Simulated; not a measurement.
Computed results, one entry a study.

Simulated STM of Cu(100)-(3x1) missing row. The cell holds 11 atoms: 11 Cu. Its edges and angles: a = 7.658 Å, b = 2.553 Å, c = 22.415 Å, α = 90.0°, β = 90.0°, γ = 90.0°. Vacuum lies along c. The calculation used plane-wave DFT, PBE-D3(BJ), built-in PAW; Tersoff-Hamann images (and 3 further levels or steps), with cutoff 420 eV, 8×24×1 k-mesh, Fermi-Dirac occupations, smearing width 0.05 eV, surface Cu(100)-(3x1) missing row, biases (-0.3, -1, -2, 0.3, 1, 2) V, heights (3.5) Å in one of its runs. The work function is 4.33 eV and the filled states, sample bias -0.3 V, setpoint the mean density at 3.5 Å are corrugation 0.89 Å, highest 1.3 Å off the nearest upper atom (Cu). The filled states, sample bias -1 V, setpoint the mean density at 3.5 Å are corrugation 0.78 Å, highest 1.3 Å off the nearest upper atom (Cu). The filled states, sample bias -2 V, setpoint the mean density at 3.5 Å are corrugation 0.80 Å, highest 1.3 Å off the nearest upper atom (Cu) and the empty states, sample bias +0.3 V, setpoint the mean density at 3.5 Å are corrugation 0.66 Å, highest over Cu. The empty states, sample bias +1 V, setpoint the mean density at 3.5 Å are corrugation 0.75 Å, highest 1.3 Å off the nearest upper atom (Cu) and the empty states, sample bias +2 V, setpoint the mean density at 3.5 Å are corrugation 0.83 Å, highest 1.3 Å off the nearest upper atom (Cu). It took 6 runs, 20 min in all on 4 threads of Arm Neoverse V1, shared host (the runs of this entry). The bright spots lie over a site between the upper atoms in the filled states and over Cu or, by bias and height, over a site between the upper atoms in the empty states, with corrugations from 0.66 to 0.89 Å. Between 3 and 5 Å the density falls as exp(−2κz) with κ from 0.94 to 1.24 Å⁻¹, so the current drops by a factor of 6.5 to 12 per ångström. The program's warnings: xc potential rough in thin density. The in-plane cell was held at the value typed in, not relaxed.

[Hosts, paths, dates, database ids (printed as entryN), source tags and the programs' standing remarks are cut or masked in the printed files.]
